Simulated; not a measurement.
# Is InSiMo in the AlB2 type a stable metal?

The plan: relax InSiMo in the AlB2 type, check its phonons, and, if the lattice is stable, compute its Eliashberg function and ρ(T).

Program: an electronic-structure code. Level of theory: DFT PBEsol, scalar-relativistic, plane waves, PAW; PAW set soft_1. Results are calculated unless marked as measured.

The structure was built from a prototype and need not be the compound's stable phase.

### Step 1. Set-up

The structure is hexagonal, space group P-6m2 (No. 187). The conventional cell has a = 4.079 Å, b = 4.079 Å, c = 4.283 Å, α = 90.00°, β = 90.00°, γ = 120.00°. Nearest to Mo lie 6 In at 3.18 Å and 6 Si at 3.18 Å. Nearest to Si lie 3 In at 2.36 Å and 6 Mo at 3.18 Å. In has 3 Si at 2.36 Å and 6 Mo at 3.18 Å nearest. Farther neighbours are not listed.

As a file:

```cif
data_structure
_symmetry_space_group_name_H-M 'P-6m2'
_symmetry_Int_Tables_number 187
_cell_length_a 4.0793
_cell_length_b 4.0793
_cell_length_c 4.2833
_cell_angle_alpha 90.000
_cell_angle_beta 90.000
_cell_angle_gamma 120.000
_cell_volume 61.73
loop_
_atom_site_label
_atom_site_type_symbol
_atom_site_symmetry_multiplicity
_atom_site_Wyckoff_symbol
_atom_site_fract_x
_atom_site_fract_y
_atom_site_fract_z
_atom_site_occupancy
Mo1 Mo 1 a 0.00000 0.00000 0.00000 1
Si1 Si 1 d 0.33333 0.66667 0.50000 1
In1 In 1 f 0.66667 0.33333 0.50000 1
```

### Step 2. A first look on a coarse mesh

One cheap point first: pressure, gap and cost.

input.yaml reads:

```yaml
crystal:
  lattice:
    - [4.07932, 0.0, 0.0]
    - [-2.03966, 3.53279, 0.0]
    - [0.0, 0.0, 4.28328]
  atoms:
    - { symbol: Mo, position: [0.0, 0.0, 0.0] }
    - { symbol: Si, position: [0.33333333, 0.66666667, 0.5] }
    - { symbol: In, position: [0.66666667, 0.33333333, 0.5] }
kpoints:
  mp_grid: { grid: [6, 6, 4] }
hamiltonian:
  xc: pbesol
  pseudopotentials: { kind: paw, paw: { folder: soft_1 }, xc_functional: pbe }
scf:
  occupations: { method: gaussian, width: 0.1 }
output:
  forces: true
  stress: true
  eigenvalues: true
```

Command:

```
> dft run input.yaml --threads 4 --pin off --max-ram 12288MiB --backend cpu --events-out ev --progress --plain --runs-dir out
```

Numbers of over 12 decimals in the logs are rounded to 6 here.

The log of the run:

```text
[the first part of the log is left out]
Entropy (-TS):   -0.025127 eV (-8.376 meV/atom)
Fermi energy:    11.978773 eV
--- Per-component energies (eV) ---
  E_band       = -163.650504
  E_kinetic    = 678.682274
  E_local      = -2243.871868  (includes V_loc(G=0)·N_el)
  E_nonlocal   = 505.382028
  E_hartree    = 844.675426
  E_xc         = -369.439941
  E_vxc        = -352.184126  (∫ρ·V_xc dr)
  E_paw        = -7791.042561  (= ΣΔE_a)
  E_vpaw       = -441.008992  (= ΣTr[D̂ρ^β])
  E_aug_tail   = 0.000206  (compensation charges beyond the density's cutoff)
  E_ewald      = -2664.688312
  E_core_change = 0.476764  (= ΣΔE_core)
  E_smearing   = -0.025127  (= −TS)
  E_closure    = 0.000000  (closes the sum)
  Σ components = -11039.851111   (vs F -11039.851111, Δ=0.00e0)
--- Forces (eV/Å), atoms counted from 1 ---
  atom   1  Mo     0.00000000     0.00000000     0.00000000
  atom   2  Si     0.00000000    -0.00000000     0.00000000
  atom   3  In     0.00000000     0.00000000     0.00000000
  max |Σ_I F_I| component: 1.85e-17 eV/Å
--- Stress (GPa, compression-positive) ---
        4.264856       0.000000       0.000000
        0.000000       4.264856       0.000000
        0.000000       0.000000     -23.291465
  P = ⅓ Tr σ = -4.9206 GPa (-49.206 kbar)
--- Band table (eV; the first three rows and the last of 21) ---
  k-point 0: bands = ["-49.1177", "-23.2028", "-23.2028", "-23.1964", "-3.4743", "-3.4743", "-3.3410", "-3.0894", "-3.0894", "0.6536", "9.6070", "9.7508", "9.7508", "10.0151", "11.5755", "11.5755", "12.6164", "13.3657", "13.3657", "14.6118"]
  k-point 1: bands = ["-49.1176", "-23.2025", "-23.2025", "-23.2009", "-3.4770", "-3.4770", "-3.3269", "-3.0942", "-3.0942", "0.9819", "7.4012", "10.1528", "10.1528", "11.0553", "11.0553", "11.1144", "12.6852", "12.6852", "13.3979", "15.8460"]
  k-point 2: bands = ["-49.1175", "-23.2054", "-23.2022", "-23.2022", "-3.4796", "-3.4796", "-3.3129", "-3.0991", "-3.0991", "1.4002", "6.1257", "10.7007", "10.7007", "11.1112", "11.1112", "11.4334", "11.4334", "11.6800", "14.0075", "16.0955"]
  k-point 20: bands = ["-49.1165", "-23.2158", "-23.2155", "-23.2017", "-3.5063", "-3.3787", "-3.1356", "-3.1331", "-3.1292", "3.7434", "4.7619", "7.2671", "9.0370", "9.4910", "12.0574", "12.3597", "12.7110", "12.8229", "13.1618", "13.2077"]
```

It took 1.3 s on 4 threads of Arm Neoverse V2, shared host; peak memory 0.35 GiB; 3 s of CPU time.

Numbers from this step:

* pressure: -4.921 GPa
* volume per atom: 20.58 Å³/atom
* metallic on mesh: yes
* gap on the k-mesh: 0 eV

The start is at -4.9 GPa on this mesh and has no gap.

### Step 3. Relaxation

Lattice constant and positions set the bands and the force constants, so the cell is relaxed first.

input.yaml: that of step 2 with these lines changed.

```diff
@@ -10,3 +10,3 @@
 kpoints:
-  mp_grid: { grid: [6, 6, 4] }
+  mp_grid: { grid: [9, 9, 8] }
 hamiltonian:
@@ -20 +20,6 @@
   eigenvalues: true
+relax:
+  adjacent_minimum: "off"
+  f_tol: 0.005
+  max_steps: 80
+  cell: { stress_tol: 0.05 }
```

The log of the run:

```text
[...]
Crystal: 3 atoms, lattice volume = 61.728 Å³
Basis set: ecut = 420 eV, 1203 PW (Γ), exchange–correlation on 60×60×60 points (8 copies of the dense FFT grid, shifted against one another)
Bands: 20, of which v1, the nominal top of the filled ones, is band 16 counted from 1 (15 counted from 0)
Symmetry: 12 space group operations
[...]
k-points: 60 of 648 (time reversal used)
[...]
SCF iter   1: F=—  HF=-11042.622521 eV  |F-HF|=—  |Δ(HF+E_count)|=         —  Δρ=1.09e-1  dr2=1.78e1  ethr=3.10e-3  ⟨swp⟩=6.5  Hψ=6311  notcnv=0
[...]
SCF iter   9: F=-11039.834240 eV  HF=-11039.834240 eV  |F-HF|=1.69e-8  |Δ(HF+E_count)|=   2.16e-8  Δρ=4.70e-6  dr2=2.08e-8  ethr=3.23e-10  ⟨swp⟩=4.0  Hψ=3957  notcnv=0
SCF 1 converged in 9 iterations: F = -11039.834240 eV  dr2 = 2.08e-8
[...]
relax step   1: F+E_penalty+E_count = -11039.83423971 eV  Δ(F+E_penalty+E_count) = +0.000e0 eV  max|allowed force component| = 1.018e-16 eV/Å  Δτ_max = 0.0000 Å  P = -4.730 GPa  Ω = 61.728 Å³  (9 SCF iters, dr2 threshold 1.00e-7 eV, accepted)
Crystal: 3 atoms, lattice volume = 59.604 Å³
Basis set: ecut = 420 eV, 1177 PW (Γ), exchange–correlation on 60×60×60 points (8 copies of the dense FFT grid, shifted against one another)
[...]
iter 1 solved again at ethr=1.27e-4 eV; its pass at ethr=3.10e-3 eV (dr2=3.94e-2 eV) is discarded
[...]
SCF iter   6: F=-11040.280113 eV  HF=-11040.280113 eV  |F-HF|=1.13e-7  |Δ(HF+E_count)|=   3.05e-7  Δρ=1.36e-5  dr2=1.27e-7  ethr=9.68e-10  ⟨swp⟩=6.1  Hψ=5286  notcnv=0
SCF 2 converged in 6 iterations: F = -11040.280113 eV  dr2 = 1.27e-7
relax step   2: F+E_penalty+E_count = -11040.28011336 eV  Δ(F+E_penalty+E_count) = -4.459e-1 eV  max|allowed force component| = 8.327e-17 eV/Å  Δτ_max = 0.0000 Å  P = -4.510 GPa  Ω = 59.604 Å³  energy of the carried Pulay correction = +1.580e-4 eV  (6 SCF iters, dr2 threshold 3.00e-7 eV, accepted)
Crystal: 3 atoms, lattice volume = 57.508 Å³
Basis set: ecut = 420 eV, 1141 PW (Γ), exchange–correlation on 60×60×60 points (8 copies of the dense FFT grid, shifted against one another)
[...]
SCF iter   6: F=-11040.740509 eV  HF=-11040.740509 eV  |F-HF|=5.12e-8  |Δ(HF+E_count)|=   3.10e-7  Δρ=1.08e-5  dr2=6.30e-8  ethr=9.68e-10  ⟨swp⟩=6.3  Hψ=5337  notcnv=0
SCF 3 converged in 6 iterations: F = -11040.740509 eV  dr2 = 6.30e-8
relax step   3: F+E_penalty+E_count = -11040.74050897 eV  Δ(F+E_penalty+E_count) = -4.604e-1 eV  max|allowed force component| = 8.018e-17 eV/Å  Δτ_max = 0.0000 Å  P = -4.258 GPa  Ω = 57.508 Å³  energy of the carried Pulay correction = +3.191e-4 eV  (6 SCF iters, dr2 threshold 3.00e-7 eV, accepted)
[... from here on, the SCF cycles and remarks between the steps are left out ...]
relax step   4: F+E_penalty+E_count = -11041.20824048 eV  Δ(F+E_penalty+E_count) = -4.677e-1 eV  max|allowed force component| = 5.243e-17 eV/Å  Δτ_max = 0.0000 Å  P = -3.949 GPa  Ω = 55.381 Å³  energy of the carried Pulay correction = +4.880e-4 eV  (6 SCF iters, dr2 threshold 3.00e-7 eV, accepted)
relax step   5: F+E_penalty+E_count = -11041.66196055 eV  Δ(F+E_penalty+E_count) = -4.537e-1 eV  max|allowed force component| = 1.234e-17 eV/Å  Δτ_max = 0.0000 Å  P = -3.168 GPa  Ω = 53.167 Å³  energy of the carried Pulay correction = +6.698e-4 eV  (6 SCF iters, dr2 threshold 3.00e-7 eV, accepted)
relax step   6: F+E_penalty+E_count = -11042.09961336 eV  Δ(F+E_penalty+E_count) = -4.377e-1 eV  max|allowed force component| = 3.214e-17 eV/Å  Δτ_max = 0.0000 Å  P = -1.320 GPa  Ω = 50.976 Å³  energy of the carried Pulay correction = +8.566e-4 eV  (6 SCF iters, dr2 threshold 3.00e-7 eV, accepted)
relax step   7: F+E_penalty+E_count = -11042.51163607 eV  Δ(F+E_penalty+E_count) = -4.120e-1 eV  max|allowed force component| = 3.431e-17 eV/Å  Δτ_max = 0.0000 Å  P = +0.584 GPa  Ω = 49.274 Å³  energy of the carried Pulay correction = +1.008e-3 eV  (6 SCF iters, dr2 threshold 3.00e-7 eV, accepted)
relax step   8: F+E_penalty+E_count = -11042.89912799 eV  Δ(F+E_penalty+E_count) = -3.875e-1 eV  max|allowed force component| = 6.322e-17 eV/Å  Δτ_max = 0.0000 Å  P = +3.915 GPa  Ω = 47.996 Å³  energy of the carried Pulay correction = +1.127e-3 eV  (6 SCF iters, dr2 threshold 3.00e-7 eV, accepted)
relax step   9: F+E_penalty+E_count = -11043.09038966 eV  Δ(F+E_penalty+E_count) = -1.913e-1 eV  max|allowed force component| = 3.084e-17 eV/Å  Δτ_max = 0.0000 Å  P = +4.661 GPa  Ω = 48.382 Å³  energy of the carried Pulay correction = +1.102e-3 eV  (6 SCF iters, dr2 threshold 3.00e-7 eV, accepted)
relax step  10: F+E_penalty+E_count = -11043.11560835 eV  Δ(F+E_penalty+E_count) = -2.522e-2 eV  max|allowed force component| = 2.159e-17 eV/Å  Δτ_max = 0.0000 Å  P = -3.042 GPa  Ω = 50.546 Å³  energy of the carried Pulay correction = +9.136e-4 eV  (6 SCF iters, dr2 threshold 3.00e-7 eV, accepted)
relax step  11: F+E_penalty+E_count = -11043.12713313 eV  Δ(F+E_penalty+E_count) = -1.152e-2 eV  max|allowed force component| = 9.483e-17 eV/Å  Δτ_max = 0.0000 Å  P = +1.070 GPa  Ω = 49.203 Å³  energy of the carried Pulay correction = +1.029e-3 eV  (6 SCF iters, dr2 threshold 3.00e-7 eV, accepted)
relax step  12: F+E_penalty+E_count = -11043.12826046 eV  Δ(F+E_penalty+E_count) = -1.127e-3 eV  max|allowed force component| = 3.238e-17 eV/Å  Δτ_max = 0.0000 Å  P = -0.056 GPa  Ω = 49.577 Å³  energy of the carried Pulay correction = +9.968e-4 eV  (6 SCF iters, dr2 threshold 3.00e-7 eV, accepted)
relax step  13: F+E_penalty+E_count = -11043.12826726 eV  Δ(F+E_penalty+E_count) = -6.799e-6 eV  max|allowed force component| = 7.055e-17 eV/Å  Δτ_max = 0.0000 Å  P = -0.001 GPa  Ω = 49.556 Å³  energy of the carried Pulay correction = +9.986e-4 eV  (6 SCF iters, dr2 threshold 1.34e-8 eV, accepted)
relax step  14: F+E_penalty+E_count = -11043.13059074 eV  Δ(F+E_penalty+E_count) = -2.323e-3 eV  max|allowed force component| = 8.346e-17 eV/Å  Δτ_max = 0.0000 Å  P = +0.133 GPa  Ω = 49.556 Å³  stress off target by 2.01e-1 GPa  SCF on the basis re-selected at this cell (its energy is not comparable with the rows above)  (6 SCF iters)
relax step  15: F+E_penalty+E_count = -11043.13062800 eV  Δ(F+E_penalty+E_count) = -3.726e-5 eV  max|allowed force component| = 3.527e-17 eV/Å  Δτ_max = 0.0000 Å  P = +0.005 GPa  Ω = 49.609 Å³  energy of the carried Pulay correction = -5.487e-6 eV  (6 SCF iters, dr2 threshold 1.01e-7 eV, accepted)
[...]
SCF iter   1: F=—  HF=-11043.130634 eV  |F-HF|=—  |Δ(HF+E_count)|=         —  Δρ=1.97e-6  dr2=5.96e-10  ethr=1.35e-7  ⟨swp⟩=3.0  Hψ=8932  notcnv=0
eigensolver tolerance schedule: the retry pair's looser diagonalisation over-reported the residual by 70258.05 of it (diagonalisation noise at an unbounded share of the residual, at the tolerance the schedule requests for it); recorded, not acted on — ethr = c·dr2/N_el stays at c = 1.0e-1
SCF iter   2: F=—  HF=-11043.130635 eV  |F-HF|=—  |Δ(HF+E_count)|=   1.30e-6  Δρ=9.00e-7  dr2=2.09e-10  ethr=1.92e-12  ⟨swp⟩=3.3  Hψ=2933  notcnv=0
[...]
SCF iter   8: F=-11043.130635 eV  HF=-11043.130635 eV  |F-HF|=0.00e0  |Δ(HF+E_count)|=  3.64e-12  Δρ=9.28e-10  dr2=2.08e-16  ethr=1.00e-12  ⟨swp⟩=2.0  Hψ=3227  notcnv=0
SCF 16 converged in 8 iterations: F = -11043.130635 eV  dr2 = 2.08e-16
relax step  16: F+E_penalty+E_count = -11043.13063549 eV  Δ(F+E_penalty+E_count) = -7.490e-6 eV  max|allowed force component| = 3.257e-17 eV/Å  Δτ_max = 0.0000 Å  P = +0.005 GPa  Ω = 49.609 Å³  stress off target by 6.16e-3 GPa  SCF on the basis re-selected at this cell (its energy is not comparable with the rows above)  (8 SCF iters)
[...]
SCF converged after 8 iterations
Free energy (F): -11043.130635 eV
[...]
Internal energy: -11043.122223 eV  (E = F + TS)
E sigma→0 (E₀):  -11043.126429 eV
Entropy (-TS):   -0.008412 eV (-2.804 meV/atom)
Fermi energy:    15.604237 eV
[...]
--- Stress (GPa, compression-positive) ---
        0.006164       0.000000       0.000000
        0.000000       0.006164       0.000000
        0.000000       0.000000       0.002188
  P = ⅓ Tr σ = 0.0048 GPa (0.048 kbar)
--- Band table (eV; the first three rows and the last of 60) ---
  k-point 0: bands = [... 12 lower, 11.5667, 12.3363, 15.6210, 15.6210, 17.3076, 17.3076, 18.7031, 18.7031]
  k-point 1: bands = [... 12 lower, 11.9324, 12.8834, 14.8398, 14.8398, 17.9689, 17.9689, 18.6912, 18.6912]
  k-point 2: bands = [... 12 lower, 12.8625, 13.6308, 13.6308, 13.7416, 17.0367, 18.1307, 18.1307, 19.4502]
  k-point 59: bands = [... 12 lower, 12.2821, 13.3625, 15.0900, 15.2664, 16.1726, 16.3476, 16.4960, 20.8990]
--- Relaxed structure (14 steps of the walk, 14 accepted, 2 SCFs on fresh bases) ---
  F+E_penalty+E_count = -11043.13063549 eV   max|allowed force component| = 3.257e-17 eV/Å   (the final SCF, on the basis selected at the relaxed cell)
  cell:  # Å, volume = 49.6088 Å³
    - [4.623773, 0, 0.0]
    - [-2.311886, 4.004304, 0.0]
    - [0.0, 0.0, 2.679385]
  atoms:
    - { symbol: Mo, position: [0, 0, 0.0] }
    - { symbol: Si, position: [0.333333, 0.666667, 0.5] }
    - { symbol: In, position: [0.666667, 0.333333, 0.5] }
```

Run time: 26 s. Hardware: 4 threads; peak memory 0.44 GiB.

The steps of the relaxation:

| step | energy less that of the first step (eV) | largest force component (eV/Å) | pressure (GPa) | volume (Å³) |
| --- | --- | --- | --- | --- |
| 1 | 0.0000 | 0.0000 | -4.73 | 61.73 |
| 2 | -0.4459 | 0.0000 | -4.51 | 59.60 |
| 3 | -0.9063 | 0.0000 | -4.26 | 57.51 |
| 4 | -1.3740 | 0.0000 | -3.95 | 55.38 |
| 5 | -1.8277 | 0.0000 | -3.17 | 53.17 |
| 6 | -2.2654 | 0.0000 | -1.32 | 50.98 |
| 7 | -2.6774 | 0.0000 | 0.58 | 49.27 |
| 8 | -3.0649 | 0.0000 | 3.92 | 48.00 |
| 9 | -3.2561 | 0.0000 | 4.66 | 48.38 |
| 10 | -3.2814 | 0.0000 | -3.04 | 50.55 |
| 11 | -3.2929 | 0.0000 | 1.07 | 49.20 |
| 12 | -3.2940 | 0.0000 | -0.06 | 49.58 |
| 13 | -3.2940 | 0.0000 | 0.00 | 49.56 |
| 14* | -3.2964 | 0.0000 | 0.13 | 49.56 |
| 15 | -3.2964 | 0.0000 | 0.00 | 49.61 |
| 16* | -3.2964 | 0.0000 | 0.00 | 49.61 |

Relaxation steps marked * repeat the geometry before them on a plane-wave basis chosen anew for their cell, so energy and pressure can jump there.

The run keeps the 12 symmetry operations that it works with, so distortions that break them were not tested.

| cell as run | before | after | change |
| --- | --- | --- | --- |
| a (Å) | 4.079 | 4.624 | +13.3 % |
| b (Å) | 4.079 | 4.624 | +13.3 % |
| c (Å) | 4.283 | 2.679 | -37.4 % |
| volume (Å³/atom) | 20.58 | 16.54 | -19.6 % |

The relaxed structure:

```xyz
3
Lattice="4.6238 0.0000 0.0000 -2.3119 4.0043 0.0000 0.0000 0.0000 2.6794" Properties=species:S:1:pos:R:3 pbc="T T T"
Mo    0.0000    0.0000    0.0000
Si    0.0000    2.6695    1.3397
In    2.3119    1.3348    1.3397
```

Numbers from this step:

* pressure: 0.004838 GPa
* volume per atom: 16.54 Å³/atom

The largest force is now zero by symmetry and the largest stress component 0.0062 GPa.

### Step 4. Relaxing cell and atoms

The cell moved far, so the relaxation is started again from the new cell to confirm it.

input.yaml, the sections that differ from step 3:

```yaml
crystal:
  lattice:
    - [4.6237725277, 0.0, 0.0]
    - [-2.3118862638, 4.0043044703, 0.0]
    - [0.0, 0.0, 2.6793846489]
  atoms:
    - { symbol: Mo, position: [0.0, 0.0, 0.0] }
    - { symbol: Si, position: [0.3333333333, 0.6666666667, 0.5] }
    - { symbol: In, position: [0.6666666667, 0.3333333333, 0.5] }
kpoints:
  mp_grid: { grid: [9, 9, 12] }
# hamiltonian, scf, output, relax: as in step 3
```

The log of the run:

```text
[the first part of the log is left out]
  E_paw        = -7790.406559  (= ΣΔE_a)
  E_vpaw       = -440.458441  (= ΣTr[D̂ρ^β])
  E_aug_tail   = 0.000213  (compensation charges beyond the density's cutoff)
  E_ewald      = -2839.723040
  E_core_change = 0.476764  (= ΣΔE_core)
  E_smearing   = -0.012247  (= −TS)
  E_closure    = 0.000000  (closes the sum)
  Σ components = -11043.094449   (vs F -11043.094449, Δ=0.00e0)
[...]
--- Stress (GPa, compression-positive) ---
        0.021976       0.000000      -0.000000
        0.000000       0.021976      -0.000000
        0.000000      -0.000000       0.046666
  P = ⅓ Tr σ = 0.0302 GPa (0.302 kbar)
--- Band table (eV; the first three rows and the last of 84) ---
[...]
--- Relaxed structure (1 steps of the walk, 1 accepted, 1 SCFs on fresh bases) ---
[...]
cell:  # Å, volume = 49.6088 Å³
    - [4.623773, -2.8867596313978094e-11, 0.0]
    - [-2.311886, 4.004304, 0.0]
    - [0.0, 0.0, 2.6793846489]
  atoms:
    - { symbol: Mo, position: [0.0, 0.0, 0.0] }
    - { symbol: Si, position: [0.333333, 0.666667, 0.5] }
    - { symbol: In, position: [0.666667, 0.333333, 0.5] }
```

Run time: 4.7 s. Hardware: 4 threads; peak memory 0.43 GiB.

Little changed from the start: no atom moved by 0.005 Å and no cell edge by 0.1 %.

This step gave:

```
pressure : 0.03021 GPa
```

The largest force is now zero by symmetry and the largest stress component 0.047 GPa.

### Step 5. Relaxing tightly for phonons

No force is left; the cell is relaxed once more with another smearing and tight thresholds.

input.yaml, the sections that differ from step 4:

```yaml
kpoints:
  mp_grid: { grid: [6, 6, 12] }
scf:
  occupations: { method: methfessel_paxton, width: 0.2 }
relax:
  adjacent_minimum: "off"
  f_tol: 0.001
  max_steps: 60
  cell: { stress_tol: 0.01 }
# crystal, hamiltonian, output: as in step 4
```

The log of the run:

```text
[the first part of the log is left out]
  E_paw        = -7790.355350  (= ΣΔE_a)
  E_vpaw       = -440.386090  (= ΣTr[D̂ρ^β])
  E_aug_tail   = 0.000215  (compensation charges beyond the density's cutoff)
  E_ewald      = -2837.204561
  E_core_change = 0.476764  (= ΣΔE_core)
  E_smearing   = 0.001427  (= −TS)
  E_closure    = -0.000000  (closes the sum)
  Σ components = -11043.087049   (vs F -11043.087049, Δ=0.00e0)
[...]
--- Stress (GPa, compression-positive) ---
       -0.001699       0.000000      -0.000000
        0.000000      -0.001699      -0.000000
       -0.000000      -0.000000       0.000768
  P = ⅓ Tr σ = -0.0009 GPa (-0.009 kbar)
--- Band table (eV; the first three rows and the last of 49) ---
[...]
--- Relaxed structure (4 steps of the walk, 4 accepted, 1 SCFs on fresh bases) ---
[...]
cell:  # Å, volume = 49.7106 Å³
    - [4.630821, -2.8911601586799584e-11, 0]
    - [-2.315410, 4.010409, 0]
    - [0, 0, 2.676717]
  atoms:
    - { symbol: Mo, position: [0, 0, 0] }
    - { symbol: Si, position: [0.333333, 0.666667, 0.500000] }
    - { symbol: In, position: [0.666667, 0.333333, 0.500000] }
```

Elapsed: 5.6 s, on 4 threads; peak memory 0.41 GiB; 21 s of CPU time.

Relaxation path:

| step | energy less that of the first step (eV) | largest force component (eV/Å) | pressure (GPa) | volume (Å³) |
| --- | --- | --- | --- | --- |
| 1 | 0.0000 | 0.0000 | 0.22 | 49.61 |
| 2 | -0.0001 | 0.0000 | -0.23 | 49.78 |
| 3 | -0.0002 | 0.0000 | 0.02 | 49.71 |
| 4 | -0.0002 | 0.0000 | 0.00 | 49.71 |
| 5 | -0.0002 | 0.0000 | 0.00 | 49.71 |

The log counts 1 steps on a newly chosen plane-wave basis, not all of them marked here; energy and pressure can jump at such steps.

| conventional cell, symmetrised | before | after | change |
| --- | --- | --- | --- |
| a (Å) | 4.624 | 4.631 | +0.2 % |
| b (Å) | 4.624 | 4.631 | +0.2 % |
| c (Å) | 2.679 | 2.677 | -0.1 % |
| volume (Å³/atom) | 16.54 | 16.57 | +0.2 % |

The relaxed structure:

```cif
data_structure
_symmetry_space_group_name_H-M 'P 1'
_symmetry_Int_Tables_number 1
_cell_length_a 4.6308
_cell_length_b 4.6308
_cell_length_c 2.6767
_cell_angle_alpha 90.000
_cell_angle_beta 90.000
_cell_angle_gamma 120.000
_cell_volume 49.71
loop_
_atom_site_label
_atom_site_type_symbol
_atom_site_fract_x
_atom_site_fract_y
_atom_site_fract_z
_atom_site_occupancy
Mo1 Mo 0.00000 0.00000 0.00000 1
Si2 Si 0.33333 0.66667 0.50000 1
In3 In 0.66667 0.33333 0.50000 1
```

This step gave:

```
pressure        : -8.77e-4 GPa
volume per atom : 16.57 Å³/atom
```

The largest force is now zero by symmetry and the largest stress component 0.0017 GPa, small enough for phonons.

[end of part 1 of 2]

[Logs are printed without paths, hosts, clocks, repeated set-up lines and the standing remarks that a program may print on its own settings, such as how far it seeks lower states.]

[Hosts, paths, dates, database ids (printed as entryN), source tags and the programs' standing remarks are cut or masked in the printed files.]
